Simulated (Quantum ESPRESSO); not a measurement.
**MnPt: orders under volume**

Aim: follow moments and order energies of MnPt with volume.

Program: Quantum ESPRESSO 7.5. Level of theory: PBE; plane waves with GBRV 1.5 PBE potentials, no spin-orbit coupling. Results are calculated unless marked as measured.

**1. Set-up**

Symmetry: P4/mmm, No. 123, tetragonal system. The conventional cell has a = 2.828 Å, b = 2.828 Å, c = 3.670 Å, α = 90.00°, β = 90.00°, γ = 90.00°. Nearest to Mn lie 8 Pt at 2.71 Å and 4 Mn at 2.83 Å. Nearest to Pt lie 8 Mn at 2.71 Å and 4 Pt at 2.83 Å. Farther neighbours are not listed.

The lattice constants were typed from memory of published values and not checked against a source.

**2. Volume 0.91, ferro ++**

All lengths scale alike; the factor is that of the volume. Atoms keep their fractional places. Seeded atoms are those given a starting moment.

File pw.in:

```
&CONTROL
  calculation = 'scf'
  prefix = 'pwscf'
  outdir = './tmp'
  pseudo_dir = './pseudo'
  disk_io = 'nowf'
  tprnfor = .true.
  tstress = .true.
/
&SYSTEM
  ibrav = 0
  celldm(1) = 8
  nat = 4
  ntyp = 2
  ecutwfc = 40
  ecutrho = 280
  nbnd = 44
  occupations = 'smearing'
  smearing = 'fd'
  degauss = 0.00367493
  nspin = 2
  starting_magnetization(1) = 0.2333
  starting_magnetization(2) = 0
/
&ELECTRONS
  conv_thr = 8d-09
  electron_maxstep = 150
  mixing_beta = 0.3
/
ATOMIC_SPECIES
Mn     54.9380 mn_pbe_v1.5.uspp.F.UPF
Pt    195.0840 pt_pbe_v1.4.uspp.F.UPF
CELL_PARAMETERS alat
   0.9156215426293    0.0000000000000    0.0000000000000
   0.0000000000000    0.9156215426293    0.0000000000000
   0.0000000000000    0.0000000000000    0.8400827653631
ATOMIC_POSITIONS crystal
Mn      0.0000000000    0.0000000000    0.0000000000
Mn      0.5000000000    0.5000000000    0.0000000000
Pt      0.5000000000    0.0000000000    0.5000000000
Pt      0.0000000000    0.5000000000    0.5000000000
K_POINTS automatic
8 8 8 0 0 0
```

Command:

```bash
$ OMP_NUM_THREADS=1 mpirun -n 4 pw.x -nk 4 -in pw.in > pw.out
```

The program printed:

```text
Program PWSCF v.7.5 starts

     Found identity + ( -0.5000 -0.5000  0.0000) symmetry
     This is a supercell, fractional translations are disabled
     Message from routine setup:
     using ibrav=0 with symmetry is DISCOURAGED, use correct ibrav instead

     K-points division:     npool     =       4
     Subspace diagonalization in iterative solution of the eigenvalue problem:

     bravais-lattice index     =            0
     lattice parameter (alat)  =       8.0000  a.u.
     unit-cell volume          =     360.5986 (a.u.)^3
     number of atoms/cell      =            4
     number of atomic types    =            2
     number of electrons       =        62.00
     number of Kohn-Sham states=           44
     kinetic-energy cutoff     =      40.0000  Ry
     charge density cutoff     =     280.0000  Ry
     scf convergence threshold =      8.0E-09
     mixing beta               =       0.3000
     number of iterations used =            8  plain     mixing
     Exchange-correlation=  SLA  PW   PBX  PBC
                           (   1   4   3   4   0   0   0)

     celldm(1)=   8.000000  celldm(2)=   0.000000  celldm(3)=   0.000000
     celldm(4)=   0.000000  celldm(5)=   0.000000  celldm(6)=   0.000000

     crystal axes: (cart. coord. in units of alat)
               a(1) = (   0.915622   0.000000   0.000000 )
               a(2) = (   0.000000   0.915622   0.000000 )
               a(3) = (   0.000000   0.000000   0.840083 )

     reciprocal axes: (cart. coord. in units 2 pi/alat)
               b(1) = (  1.092154  0.000000  0.000000 )
               b(2) = (  0.000000  1.092154  0.000000 )
               b(3) = (  0.000000  0.000000  1.190359 )

     PseudoPot. # 1 for Mn read from file:
     mn_pbe_v1.5.uspp.F.UPF
     Pseudo is Ultrasoft + core correction, Zval = 15.0

     PseudoPot. # 2 for Pt read from file:
     pt_pbe_v1.4.uspp.F.UPF
     Pseudo is Ultrasoft + core correction, Zval = 16.0

     atomic species   valence    mass     pseudopotential
     Mn               15.00    54.93800     Mn( 1.00)
     Pt               16.00   195.08400     Pt( 1.00)

     Starting magnetic structure
     atomic species   magnetization
     Mn              0.233
     Pt              0.000

     16 Sym. Ops., with inversion, found

   Cartesian axes

     site n.     atom                  positions (alat units)
         1        Mn     tau(   1) = (   0.0000000   0.0000000   0.0000000  )
         2        Mn     tau(   2) = (   0.4578108   0.4578108   0.0000000  )
         3        Pt     tau(   3) = (   0.4578108   0.0000000   0.4200414  )
         4        Pt     tau(   4) = (   0.0000000   0.4578108   0.4200414  )

     number of k points=    75  Fermi-Dirac smearing, width (Ry)=  0.0037
                       cart. coord. in units 2pi/alat
        k(    1) = (   0.0000000   0.0000000   0.0000000), wk =   0.0019531
        k(    2) = (   0.0000000   0.0000000   0.1487949), wk =   0.0039062
        k(    3) = (   0.0000000   0.0000000   0.2975897), wk =   0.0039062
        k(    4) = (   0.0000000   0.0000000   0.4463846), wk =   0.0039062
        k(    5) = (   0.0000000   0.0000000  -0.5951795), wk =   0.0019531
        [... 70 further k-points ...]

     Dense  grid:    28523 G-vectors     FFT dimensions: (  40,  40,  36)

     Smooth grid:    12299 G-vectors     FFT dimensions: (  30,  30,  27)

     Check: negative core charge=   -0.000036
     Generating pointlists ...
     new r_m :   0.2563 (alat units)  2.0503 (a.u.) for type    1
     new r_m :   0.2563 (alat units)  2.0503 (a.u.) for type    2

     Initial potential from superposition of free atoms

     starting charge      59.9998, renormalised to      62.0000

     negative rho (up, down):  1.824E-01 1.829E-01
     Starting wfcs are   50 randomized atomic wfcs

     Self-consistent Calculation

     iteration #  1     ecut=    40.00 Ry     beta= 0.30
     Davidson diagonalization with overlap
     ethr =  1.00E-02,  avg # of iterations =  3.2

     negative rho (up, down):  1.724E-01 1.724E-01

     total energy              =    -843.29348273 Ry
     estimated scf accuracy    <       4.32942356 Ry

     total magnetization       =     4.56 Bohr mag/cell
     absolute magnetization    =     4.95 Bohr mag/cell

     iteration #  2     ecut=    40.00 Ry     beta= 0.30
     Davidson diagonalization with overlap
     ethr =  6.98E-03,  avg # of iterations =  2.0

     negative rho (up, down):  1.719E-01 1.711E-01

     total energy              =    -843.44200202 Ry
     estimated scf accuracy    <       1.89552544 Ry

     total magnetization       =     5.79 Bohr mag/cell
     absolute magnetization    =     5.84 Bohr mag/cell

     [... further iterations left out ...]

     iteration # 16     ecut=    40.00 Ry     beta= 0.30
     Davidson diagonalization with overlap
     ethr =  2.26E-11,  avg # of iterations =  2.0

     negative rho (up, down):  1.698E-01 1.620E-01

     total energy              =    -843.87069818 Ry
     estimated scf accuracy    <          9.3E-09 Ry

     total magnetization       =     7.75 Bohr mag/cell
     absolute magnetization    =     7.94 Bohr mag/cell

     iteration # 17     ecut=    40.00 Ry     beta= 0.30
     Davidson diagonalization with overlap
     ethr =  1.50E-11,  avg # of iterations =  1.0

     negative rho (up, down):  1.698E-01 1.620E-01

     Magnetic moment per site  (integrated on atomic sphere of radius R)
     atom   1 (R=0.256)  charge= 13.5891  magn=  3.4366
     atom   2 (R=0.256)  charge= 13.5891  magn=  3.4366
     atom   3 (R=0.256)  charge= 13.6980  magn=  0.3573
     atom   4 (R=0.256)  charge= 13.6980  magn=  0.3573

     End of self-consistent calculation

     Number of k-points >= 100: set verbosity='high' to print the bands.

     the Fermi energy is    21.2649 ev

!    total energy              =    -843.87069820 Ry
     estimated scf accuracy    <          1.2E-09 Ry
     smearing contrib. (-TS)   =      -0.00218771 Ry
     internal energy E=F+TS    =    -843.86851048 Ry

     The total energy is F=E-TS. E is the sum of the following terms:
     one-electron contribution =    -209.61478864 Ry
     hartree contribution      =     152.57603847 Ry
     xc contribution           =    -167.50639984 Ry
     ewald contribution        =    -619.32336048 Ry

     total magnetization       =     7.75 Bohr mag/cell
     absolute magnetization    =     7.94 Bohr mag/cell

     convergence has been achieved in  17 iterations

     negative rho (up, down):  1.698E-01 1.620E-01

     Forces acting on atoms (cartesian axes, Ry/au):

     atom    1 type  1   force =     0.00000000    0.00000000    0.00000000
     atom    2 type  1   force =     0.00000000    0.00000000    0.00000000
     atom    3 type  2   force =     0.00000000    0.00000000    0.00000000
     atom    4 type  2   force =     0.00000000    0.00000000    0.00000000

     Total force =     0.000000     Total SCF correction =     0.000000

     Computing stress (Cartesian axis) and pressure

     negative rho (up, down):  1.698E-01 1.620E-01
          total   stress  (Ry/bohr**3)                   (kbar)     P=      234.81
   0.00165907   0.00000000   0.00000000          244.06        0.00        0.00
   0.00000000   0.00165907   0.00000000            0.00      244.06        0.00
   0.00000000   0.00000000   0.00147041            0.00        0.00      216.31

=------------------------------------------------------------------------------=
   JOB DONE.
=------------------------------------------------------------------------------=
```

Elapsed: 55 s, on 4 MPI ranks of Arm Neoverse V2, shared host; peak memory 0.49 GiB.

Spin moment in the atom's sphere by atom:

```tsv
atom	spin moment in the atom's sphere (μB)
Mn1	3.44
Mn2	3.44
Pt3	0.36
Pt4	0.36
```

This step gave:

```
smearing term TS       : 0.02977 eV
pressure               : 23.48 GPa
magnetization          : 7.752 μB
absolute magnetization : 7.937 μB
final state            : ferromagnetic
```

**3. Volume 0.91, antiferro +-**

Changes to pw.in since step 2:

```diff
@@ -13,6 +13,6 @@
   nat = 4
-  ntyp = 2
+  ntyp = 3
   ecutwfc = 40
   ecutrho = 280
-  nbnd = 44
+  nbnd = 41
   occupations = 'smearing'
@@ -22,3 +22,4 @@
   starting_magnetization(1) = 0.2333
-  starting_magnetization(2) = 0
+  starting_magnetization(2) = -0.2333
+  starting_magnetization(3) = 0
 /
@@ -30,3 +31,4 @@
 ATOMIC_SPECIES
-Mn     54.9380 mn_pbe_v1.5.uspp.F.UPF
+Mn1    54.9380 mn_pbe_v1.5.uspp.F.UPF
+Mn2    54.9380 mn_pbe_v1.5.uspp.F.UPF
 Pt    195.0840 pt_pbe_v1.4.uspp.F.UPF
@@ -37,4 +39,4 @@
 ATOMIC_POSITIONS crystal
-Mn      0.0000000000    0.0000000000    0.0000000000
-Mn      0.5000000000    0.5000000000    0.0000000000
+Mn1     0.0000000000    0.0000000000    0.0000000000
+Mn2     0.5000000000    0.5000000000    0.0000000000
 Pt      0.5000000000    0.0000000000    0.5000000000
```

The program printed:

```text
     [... lines left out ...]
Program PWSCF v.7.5 starts
     [... lines left out ...]
     number of atoms/cell      =            4
     [... lines left out ...]
     number of electrons       =        62.00
     number of Kohn-Sham states=           41
     kinetic-energy cutoff     =      40.0000  Ry
     charge density cutoff     =     280.0000  Ry
     scf convergence threshold =      8.0E-09
     [... lines left out ...]
     16 Sym. Ops., with inversion, found
     [... lines left out ...]
     number of k points=    75  Fermi-Dirac smearing, width (Ry)=  0.0037
     [... lines left out ...]
     iteration # 14     ecut=    40.00 Ry     beta= 0.30
     [... lines left out ...]
     Magnetic moment per site  (integrated on atomic sphere of radius R)
     atom   1 (R=0.256)  charge= 13.5720  magn=  3.4844
     atom   2 (R=0.256)  charge= 13.5720  magn= -3.4844
     atom   3 (R=0.256)  charge= 13.7030  magn= -0.0000
     atom   4 (R=0.256)  charge= 13.7030  magn= -0.0000
     [... lines left out ...]
     the Fermi energy is    21.7262 ev
!    total energy              =    -843.93090970 Ry
     estimated scf accuracy    <          4.0E-09 Ry
     smearing contrib. (-TS)   =      -0.00043496 Ry
     [... lines left out ...]
     total magnetization       =     0.00 Bohr mag/cell
     absolute magnetization    =     7.41 Bohr mag/cell
     convergence has been achieved in  14 iterations
     [... lines left out ...]
     Total force =     0.000000     Total SCF correction =     0.000000
     [... lines left out ...]
          total   stress  (Ry/bohr**3)                   (kbar)     P=      199.33
     [... lines left out ...]
```

The job ended after 43 s (4 MPI ranks; peak memory 0.49 GiB).

Spin moment in the atom's sphere by atom:

```tsv
atom	spin moment in the atom's sphere (μB)
Mn1	3.48
Mn2	-3.48
Pt3	0.00
Pt4	0.00
```

Numbers from this step:

```yaml
smearing_term_ts: 0.005918 eV
pressure: 19.93 GPa
magnetization: 0 μB
absolute_magnetization: 7.414 μB
final_state: antiferromagnetic
```

**4. Volume 0.91, no spin polarisation**

Changes to pw.in since step 3:

```diff
@@ -13,3 +13,3 @@
   nat = 4
-  ntyp = 3
+  ntyp = 2
   ecutwfc = 40
@@ -20,6 +20,2 @@
   degauss = 0.00367493
-  nspin = 2
-  starting_magnetization(1) = 0.2333
-  starting_magnetization(2) = -0.2333
-  starting_magnetization(3) = 0
 /
@@ -31,4 +27,3 @@
 ATOMIC_SPECIES
-Mn1    54.9380 mn_pbe_v1.5.uspp.F.UPF
-Mn2    54.9380 mn_pbe_v1.5.uspp.F.UPF
+Mn     54.9380 mn_pbe_v1.5.uspp.F.UPF
 Pt    195.0840 pt_pbe_v1.4.uspp.F.UPF
@@ -39,4 +34,4 @@
 ATOMIC_POSITIONS crystal
-Mn1     0.0000000000    0.0000000000    0.0000000000
-Mn2     0.5000000000    0.5000000000    0.0000000000
+Mn      0.0000000000    0.0000000000    0.0000000000
+Mn      0.5000000000    0.5000000000    0.0000000000
 Pt      0.5000000000    0.0000000000    0.5000000000
```

The program printed:

```text
     [... lines left out ...]
Program PWSCF v.7.5 starts
     [... lines left out ...]
     number of atoms/cell      =            4
     [... lines left out ...]
     number of electrons       =        62.00
     number of Kohn-Sham states=           41
     kinetic-energy cutoff     =      40.0000  Ry
     charge density cutoff     =     280.0000  Ry
     scf convergence threshold =      8.0E-09
     [... lines left out ...]
     16 Sym. Ops., with inversion, found
     [... lines left out ...]
     number of k points=    75  Fermi-Dirac smearing, width (Ry)=  0.0037
     [... lines left out ...]
     iteration # 13     ecut=    40.00 Ry     beta= 0.30
     [... lines left out ...]
     the Fermi energy is    21.1275 ev
!    total energy              =    -843.79130759 Ry
     estimated scf accuracy    <          7.2E-09 Ry
     smearing contrib. (-TS)   =      -0.00562603 Ry
     [... lines left out ...]
     convergence has been achieved in  13 iterations
     [... lines left out ...]
     Total force =     0.000000     Total SCF correction =     0.000000
     [... lines left out ...]
          total   stress  (Ry/bohr**3)                   (kbar)     P=      -31.78
     [... lines left out ...]
```

Run time: 20 s. Hardware: 4 MPI ranks; peak memory 0.38 GiB.

Numbers from this step:

| Item | Value |
| --- | --- |
| smearing term TS | 0.07655 eV |
| pressure | -3.179 GPa |
| final state | non-magnetic (no spin polarisation) |

**5. Volume 1.09, ferro ++**

Changes to pw.in since step 4:

```diff
@@ -16,3 +16,3 @@
   ecutrho = 280
-  nbnd = 41
+  nbnd = 44
   occupations = 'smearing'
@@ -20,2 +20,5 @@
   degauss = 0.00367493
+  nspin = 2
+  starting_magnetization(1) = 0.2333
+  starting_magnetization(2) = 0
 /
@@ -30,5 +33,5 @@
 CELL_PARAMETERS alat
-   0.9156215426293    0.0000000000000    0.0000000000000
-   0.0000000000000    0.9156215426293    0.0000000000000
-   0.0000000000000    0.0000000000000    0.8400827653631
+   0.9723987025219    0.0000000000000    0.0000000000000
+   0.0000000000000    0.9723987025219    0.0000000000000
+   0.0000000000000    0.0000000000000    0.8921758095636
 ATOMIC_POSITIONS crystal
```

The program printed:

```text
     [... lines left out ...]
Program PWSCF v.7.5 starts
     [... lines left out ...]
     number of atoms/cell      =            4
     [... lines left out ...]
     number of electrons       =        62.00
     number of Kohn-Sham states=           44
     kinetic-energy cutoff     =      40.0000  Ry
     charge density cutoff     =     280.0000  Ry
     scf convergence threshold =      8.0E-09
     [... lines left out ...]
     16 Sym. Ops., with inversion, found
     [... lines left out ...]
     number of k points=    75  Fermi-Dirac smearing, width (Ry)=  0.0037
     [... lines left out ...]
     iteration # 14     ecut=    40.00 Ry     beta= 0.30
     [... lines left out ...]
     Magnetic moment per site  (integrated on atomic sphere of radius R)
     atom   1 (R=0.272)  charge= 13.6357  magn=  3.9397
     atom   2 (R=0.272)  charge= 13.6361  magn=  3.9398
     atom   3 (R=0.272)  charge= 14.0789  magn=  0.3485
     atom   4 (R=0.272)  charge= 14.0789  magn=  0.3485
     [... lines left out ...]
     the Fermi energy is    16.9528 ev
!    total energy              =    -843.89572668 Ry
     estimated scf accuracy    <          3.4E-09 Ry
     smearing contrib. (-TS)   =      -0.00133531 Ry
     [... lines left out ...]
     total magnetization       =     8.72 Bohr mag/cell
     absolute magnetization    =     8.94 Bohr mag/cell
     convergence has been achieved in  14 iterations
     [... lines left out ...]
     Total force =     0.000000     Total SCF correction =     0.000000
     [... lines left out ...]
          total   stress  (Ry/bohr**3)                   (kbar)     P=      -93.65
     [... lines left out ...]
```

It took 49 s on 4 MPI ranks; peak memory 0.56 GiB; 3.3 min of CPU time.

Read from the output:

```yaml
smearing_term_ts: 0.01817 eV
pressure: -9.365 GPa
magnetization: 8.725 μB
absolute_magnetization: 8.939 μB
final_state: ferromagnetic
largest_moment: 3.940 μB
```

**6. The series**

The runs not shown differ from these in the moved quantity alone.

States, by row:

```tsv
volume	ferro ++	antiferro +-	no spin polarisation
0.91	ferromagnetic	antiferromagnetic	non-magnetic
0.94	ferromagnetic	antiferromagnetic	non-magnetic
0.97	ferromagnetic	antiferromagnetic	non-magnetic
1	ferromagnetic	antiferromagnetic	non-magnetic
1.03	ferromagnetic	antiferromagnetic	non-magnetic
1.06	ferromagnetic	antiferromagnetic	non-magnetic
1.09	ferromagnetic	antiferromagnetic	non-magnetic
```

The largest site moment by volume:

```tsv
volume (factor)	ferro ++ (μB)	antiferro +- (μB)
0.9100	3.44	3.48
0.9400	3.57	3.57
0.9700	3.67	3.65
1.0000	3.75	3.72
1.0300	3.82	3.79
1.0600	3.88	3.85
1.0900	3.94	3.91
```

The energy less that of the parallel start by volume; values in meV a seeded atom:

```tsv
volume (factor)	antiferro +-	no spin polarisation
0.9100	-410	540
0.9400	-388	686
0.9700	-364	830
1.0000	-340	969
1.0300	-318	1102
1.0600	-296	1231
1.0900	-276	1353
```

The energy over the lowest by volume; values in meV an atom:

```tsv
volume (factor)	ferro ++	antiferro +-	no spin polarisation
0.9100	280	75.5	550
0.9400	225	30.8	568
0.9700	189	6.78	604
1.0000	170	0	655
1.0300	166	7.66	718
1.0600	176	27.4	791
1.0900	195	57.1	872
```

**7. Outcome**

| Property | Result |
| --- | --- |
| moment, parallel start | 3.44 to 3.94 μB |
| states met from these starts | antiferromagnetic and ferromagnetic |

The moment of the parallel start goes from 3.44 μB at 0.91 to 3.94 μB at 1.09. The net moment of the cell goes from 7.75 to 8.72 μB. The radius of the spheres follows the nearest distance, so part of the change of the site moments is the spheres'. The largest moment of the start antiferro +- lies between 3.48 and 3.91 μB. The start antiferro +- lies under the parallel one at every finished point, by 276 to 410 meV a seeded atom.

[Logs and program files are shortened in this print: banners, set-up blocks, solver, clock and traceback lines can be left out without a mark of their own.]

[Logs are printed without paths, hosts, clocks, repeated set-up lines and the standing remarks that a program may print on its own settings, such as how far it seeks lower states.]

[Hosts, paths, dates, database ids (printed as entryN), source tags and the programs' standing remarks are cut or masked in the printed files.]

[Where a cell is said to come from a database of computed structures, the database is the Materials Project.]
